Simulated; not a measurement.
# Random start for liquid CaI2 at 1170 K (129 atoms): a short ab initio trajectory

How do the atoms of random start for liquid CaI2 at 1170 K (129 atoms) move, and what local order do they keep?

Method: Kohn-Sham DFT, PBE+D3(BJ), PAW (set soft_2, large core), plane waves.

Most raw output is cut from this account.

### Step 1. Starting point

The cell holds 129 atoms: 43 Ca and 86 I. Its edges and angles: a = 18.426 Å, b = 18.426 Å, c = 18.426 Å, α = 90.0°, β = 90.0°, γ = 90.0°. 129 atoms (43 Ca, 86 I) packed at random in a cube at 3.35 g/cm³ and pushed apart as soft spheres, cations and anions kept from their own kind; a start for melting by ab initio MD, not an equilibrated structure. The density is the measured one of the melt at 1170 K (3.3543 g/cm³).

Before any run, some limits are plain. The Brillouin zone is sampled at Γ only, in a cell whose shortest periodic width is 18 Å. No spin–orbit coupling is included, so levels derived from the heavy atoms are approximate.

### Step 2. Single point at the start

The forces at the start show how far the geometry lies from a minimum of this functional.

Input file input.yaml:

```yaml
crystal:
  lattice:
    - [18.426, 0.0, 0.0]
    - [0.0, 18.426, 0.0]
    - [0.0, 0.0, 18.426]
  atoms:
    - { symbol: Ca, position: [0.05474, 0.02055, 0.30809] }
    - { symbol: Ca, position: [0.59299, 0.8898, 0.28293] }
    - { symbol: Ca, position: [0.71522, 0.21614, 0.91393] }
    - { symbol: Ca, position: [0.54298, 0.09251, 0.97886] }
    - { symbol: Ca, position: [0.2841, 0.11674, 0.91663] }
    - { symbol: Ca, position: [0.77654, 0.68498, 0.88811] }
    - { symbol: Ca, position: [0.64673, 0.09145, 0.64175] }
    - { symbol: Ca, position: [0.89157, 0.98219, 0.57836] }
    - { symbol: Ca, position: [0.29288, 0.18688, 0.46194] }
    - { symbol: Ca, position: [0.70749, 0.21895, 0.39234] }
    - { symbol: Ca, position: [0.7722, 0.42037, 0.84934] }
    - { symbol: Ca, position: [0.40949, 0.35692, 0.77853] }
    - { symbol: Ca, position: [0.8436, 0.39377, 0.39797] }
    - { symbol: Ca, position: [0.15859, 0.33376, 0.56556] }
    - { symbol: Ca, position: [0.22641, 0.76016, 0.68041] }
    - { symbol: Ca, position: [0.84781, 0.65189, 0.28546] }
    - { symbol: Ca, position: [0.78321, 0.92285, 0.8826] }
    - { symbol: Ca, position: [0.40584, 0.60677, 0.49093] }
    - { symbol: Ca, position: [0.01986, 0.52833, 0.89197] }
    - { symbol: Ca, position: [0.12021, 0.35483, 0.2959] }
    - { symbol: Ca, position: [0.92696, 0.38765, 0.60326] }
    - { symbol: Ca, position: [0.33785, 0.8589, 0.16093] }
    - { symbol: Ca, position: [0.9522, 0.26308, 0.04972] }
    - { symbol: Ca, position: [0.2321, 0.69308, 0.02967] }
    - { symbol: Ca, position: [0.54007, 0.89131, 0.55676] }
    - { symbol: Ca, position: [0.00668, 0.56848, 0.44917] }
    - { symbol: Ca, position: [0.0933, 0.66841, 0.27139] }
    - { symbol: Ca, position: [0.69408, 0.0038, 0.44381] }
    - { symbol: Ca, position: [0.00894, 0.78966, 0.50922] }
    - { symbol: Ca, position: [0.57446, 0.38311, 0.97106] }
    - { symbol: Ca, position: [0.74476, 0.469, 0.2144] }
    - { symbol: Ca, position: [0.44072, 0.20505, 0.29137] }
    [... 91 atom lines left out ...]
    - { symbol: I, position: [0.75005, 0.89494, 0.55815] }
    - { symbol: I, position: [0.34319, 0.89468, 0.53953] }
    - { symbol: I, position: [0.89279, 0.7765, 0.686] }
    - { symbol: I, position: [0.67675, 0.00329, 0.06518] }
    - { symbol: I, position: [0.57815, 0.67502, 0.75969] }
    - { symbol: I, position: [0.26228, 0.96059, 0.73489] }
kpoints:
  mp_grid: { grid: [1, 1, 1] }
hamiltonian:
  xc: pbe
  pseudopotentials: { kind: paw, core: large }
  dispersion: d3bj
scf:
  occupations: { method: fermi_dirac, width: 0.152 }
output:
  forces: true
```

Launch:

```bash
$ dft run input.yaml --threads 32 --pin off --max-ram 143360MiB --backend cuda --events-out ev --progress --plain --runs-dir out
```

It took 4.4 s on 1 × NVIDIA GB200 with 32 threads of Arm Neoverse V2, shared host; peak memory 1.8 GiB.

That memory is the host's; the program planned up to 12.8 GiB on the GPU. Forces of this run were stored rounded, and per-atom blocks of the log weren't kept.

The program notes that potentials were chosen by core size.

Numbers from this run:

```yaml
free_energy: -522709.9684 eV
free_energy_per_atom: -4052.0153 eV/atom
scf_cycles: 22
r_m_s_force_component: 0.4701 eV/Å
longest_force: 1.535 eV/Å
fermi_energy: 2.833 eV
```

The r.m.s. force component of 0.47 eV/Å sets the starting point.

Length of the force by element:

| element | coordination | atoms | mean length of the force (eV/Å) | spread | least | most |
| --- | --- | --- | --- | --- | --- | --- |
| Ca | all | 43 | 0.939 | 0.332 | 0.168 | 1.54 |
| I | all | 86 | 0.639 | 0.301 | 0.132 | 1.27 |

### Step 3. Melting at 1760 K

The random start is held at a high temperature, to make it forget its packing.

Edit input.yaml of step 2 so:

```diff
@@ -17 +17,8 @@
   forces: true
+md:
+  timestep: 3
+  n_steps: 210
+  ensemble: nvt_langevin
+  temperature: 1760
+  initial_velocities: maxwell_boltzmann
+  seed: 765
```

Wall time 4.6 min (1 × NVIDIA GB200 with 32 threads); peak memory 1.8 GiB.

That memory is the host's.

The program notes that it switched symmetry off.

The trajectory, sampled:

| time (fs) | T (K) | potential (meV/atom) |
| --- | --- | --- |
| 0.0 | 1746 | 0.0 |
| 45.0 | 1671 | 6.9 |
| 81.0 | 1993 | -29.3 |
| 126.0 | 2099 | -48.5 |
| 171.0 | 2119 | -58.8 |
| 207.0 | 2119 | -80.9 |
| 252.0 | 1861 | -76.3 |
| 297.0 | 2032 | -103.5 |
| 333.0 | 1992 | -110.6 |
| 378.0 | 2055 | -141.7 |
| 423.0 | 2000 | -150.5 |
| 459.0 | 1999 | -168.5 |
| 504.0 | 1589 | -165.1 |
| 549.0 | 1665 | -176.6 |
| 585.0 | 1719 | -186.5 |
| 630.0 | 1898 | -183.6 |

Mean square displacement from the first frame to the last: Ca 4.6 Å², I 1.7 Å².

Mean square displacement against time lag:

| time lag (fs) | Ca (Å²) | I (Å²) |
| --- | --- | --- |
| 3 | 0.00110 | 3.2e-4 |
| 15 | 0.0265 | 0.00771 |
| 27 | 0.0809 | 0.0239 |
| 42 | 0.179 | 0.0544 |
| 66 | 0.371 | 0.121 |
| 81 | 0.496 | 0.171 |
| 93 | 0.591 | 0.213 |
| 105 | 0.682 | 0.258 |
| 120 | 0.787 | 0.315 |
| 132 | 0.867 | 0.361 |
| 144 | 0.944 | 0.408 |
| 171 | 1.11 | 0.513 |
| 183 | 1.18 | 0.559 |
| 198 | 1.27 | 0.615 |
| 210 | 1.34 | 0.659 |
| 222 | 1.41 | 0.702 |
| 237 | 1.49 | 0.754 |
| 249 | 1.56 | 0.795 |
| 276 | 1.71 | 0.884 |
| 288 | 1.77 | 0.923 |
| 300 | 1.83 | 0.960 |
| 315 | 1.91 | 1.01 |

Over the second half of 630 fs the temperature averages 1836 K with swings of 154 K r.m.s. From first frame to last Ca has the largest mean square displacement, 4.6 Å² at the end; the farthest move is 3.63 Å. By the end of the lags followed (0.32 ps), the least mobile element has a mean square displacement of 1.0 Å², too little over such short lags to show that the memory of the start is lost. The run spans 0.63 ps, too short for its means to be equilibrium values.

### Step 4. Brought to 1170 K

A Langevin thermostat brings the cell to the temperature of interest.

Input file input.yaml:

```yaml
crystal:
  lattice:
    - [18.426, 0.0, 0.0]
    - [0.0, 18.426, 0.0]
    - [0.0, 0.0, 18.426]
  atoms:
    - { symbol: Ca, position: [0.88995, 0.92498, 0.35776] }
    - { symbol: Ca, position: [0.55107, 0.84887, 0.24137] }
    - { symbol: Ca, position: [0.82293, 0.24937, 0.95367] }
    - { symbol: Ca, position: [0.52369, 0.13259, 0.05969] }
    - { symbol: Ca, position: [0.22199, 0.13099, 0.83863] }
    - { symbol: Ca, position: [0.6483, 0.76431, 0.91052] }
    - { symbol: Ca, position: [0.58763, 0.20628, 0.76751] }
    - { symbol: Ca, position: [0.95328, 0.97953, 0.68403] }
    - { symbol: Ca, position: [0.25892, 0.22049, 0.56314] }
    - { symbol: Ca, position: [0.58577, 0.29213, 0.42162] }
    - { symbol: Ca, position: [0.75887, 0.46055, 0.83289] }
    - { symbol: Ca, position: [0.3888, 0.37332, 0.69533] }
    - { symbol: Ca, position: [0.89345, 0.36827, 0.36373] }
    - { symbol: Ca, position: [0.15013, 0.4096, 0.70998] }
    - { symbol: Ca, position: [0.33477, 0.78954, 0.61802] }
    - { symbol: Ca, position: [0.80984, 0.7005, 0.33522] }
    - { symbol: Ca, position: [0.81539, 0.96599, 0.89812] }
    - { symbol: Ca, position: [0.5161, 0.62384, 0.35778] }
    - { symbol: Ca, position: [0.09775, 0.54997, 0.89946] }
    - { symbol: Ca, position: [0.01743, 0.44303, 0.15851] }
    - { symbol: Ca, position: [0.93956, 0.49704, 0.68375] }
    - { symbol: Ca, position: [0.30729, 0.9033, 0.13196] }
    - { symbol: Ca, position: [0.89649, 0.16481, 0.15817] }
    - { symbol: Ca, position: [0.16946, 0.71776, 0.02715] }
    - { symbol: Ca, position: [0.55246, 0.79991, 0.47555] }
    - { symbol: Ca, position: [0.0626, 0.54959, 0.37641] }
    - { symbol: Ca, position: [0.08892, 0.73413, 0.26475] }
    - { symbol: Ca, position: [0.62795, 0.10257, 0.40642] }
    - { symbol: Ca, position: [0.10784, 0.70626, 0.53632] }
    - { symbol: Ca, position: [0.62093, 0.4152, 0.98719] }
    - { symbol: Ca, position: [0.7961, 0.43884, 0.08757] }
    - { symbol: Ca, position: [0.42475, 0.2793, 0.25542] }
    [... 91 atom lines left out ...]
    - { symbol: I, position: [0.71282, 0.85963, 0.53521] }
    - { symbol: I, position: [0.37891, 0.86162, 0.47614] }
    - { symbol: I, position: [0.93283, 0.71119, 0.69697] }
    - { symbol: I, position: [0.78568, 0.98013, 0.0633] }
    - { symbol: I, position: [0.54779, 0.71197, 0.79155] }
    - { symbol: I, position: [0.31594, 0.94438, 0.72564] }
kpoints:
  mp_grid: { grid: [1, 1, 1] }
hamiltonian:
  xc: pbe
  pseudopotentials: { kind: paw, core: large }
  dispersion: d3bj
scf:
  occupations: { method: fermi_dirac, width: 0.101 }
output:
  forces: true
md:
  timestep: 3
  n_steps: 170
  ensemble: nvt_langevin
  temperature: 1170
  initial_velocities: maxwell_boltzmann
  seed: 8257
```

Elapsed: 2.9 min, on 1 × NVIDIA GB200 with 32 threads; peak memory 1.8 GiB.

That memory is the host's.

Rows from the run:

| time (fs) | T (K) | potential (meV/atom) |
| --- | --- | --- |
| 0.0 | 1161 | 0.0 |
| 36.0 | 1351 | -14.4 |
| 66.0 | 1248 | -29.0 |
| 102.0 | 1328 | -49.3 |
| 138.0 | 1205 | -57.0 |
| 168.0 | 1200 | -69.9 |
| 204.0 | 1110 | -82.3 |
| 240.0 | 1215 | -89.5 |
| 270.0 | 1177 | -90.3 |
| 306.0 | 1175 | -85.0 |
| 342.0 | 1147 | -88.0 |
| 372.0 | 1071 | -83.9 |
| 408.0 | 1031 | -81.4 |
| 444.0 | 1178 | -101.1 |
| 474.0 | 1155 | -94.9 |
| 510.0 | 1297 | -100.3 |

Mean square displacement from the first frame to the last: Ca 1.2 Å², I 0.93 Å².

Table of mean square displacement by time lag:

| time lag (fs) | Ca (Å²) | I (Å²) |
| --- | --- | --- |
| 3 | 6.3e-4 | 2.1e-4 |
| 12 | 0.00971 | 0.00324 |
| 24 | 0.0364 | 0.0124 |
| 33 | 0.0651 | 0.0227 |
| 54 | 0.148 | 0.0558 |
| 66 | 0.200 | 0.0792 |
| 75 | 0.237 | 0.0983 |
| 87 | 0.285 | 0.125 |
| 96 | 0.319 | 0.146 |
| 108 | 0.359 | 0.175 |
| 117 | 0.387 | 0.197 |
| 138 | 0.445 | 0.249 |
| 150 | 0.474 | 0.278 |
| 159 | 0.495 | 0.300 |
| 171 | 0.523 | 0.329 |
| 180 | 0.543 | 0.350 |
| 192 | 0.571 | 0.377 |
| 201 | 0.593 | 0.398 |
| 222 | 0.648 | 0.444 |
| 234 | 0.683 | 0.470 |
| 243 | 0.709 | 0.489 |
| 255 | 0.745 | 0.513 |

Over the second half of 510 fs the temperature averages 1140 K with swings of 64 K r.m.s. From first frame to last Ca has the largest mean square displacement, 1.2 Å² at the end; the farthest move is 1.81 Å. The run spans 0.51 ps, too short for its means to be equilibrium values.

### Step 5. Outcome

```
wall time of the 3 DFT runs : 7.6 min
```

**Reading.** Melting at 1760 K: by the end of the lags followed (0.32 ps), the least mobile element has a mean square displacement of 1.0 Å², too little over such short lags to show that the memory of the start is lost.

[Logs are printed without paths, hosts, clocks, repeated set-up lines and the standing remarks that a program may print on its own settings, such as how far it seeks lower states.]

[Hosts, paths, dates, database ids (printed as entryN), source tags and the programs' standing remarks are cut or masked in the printed files.]
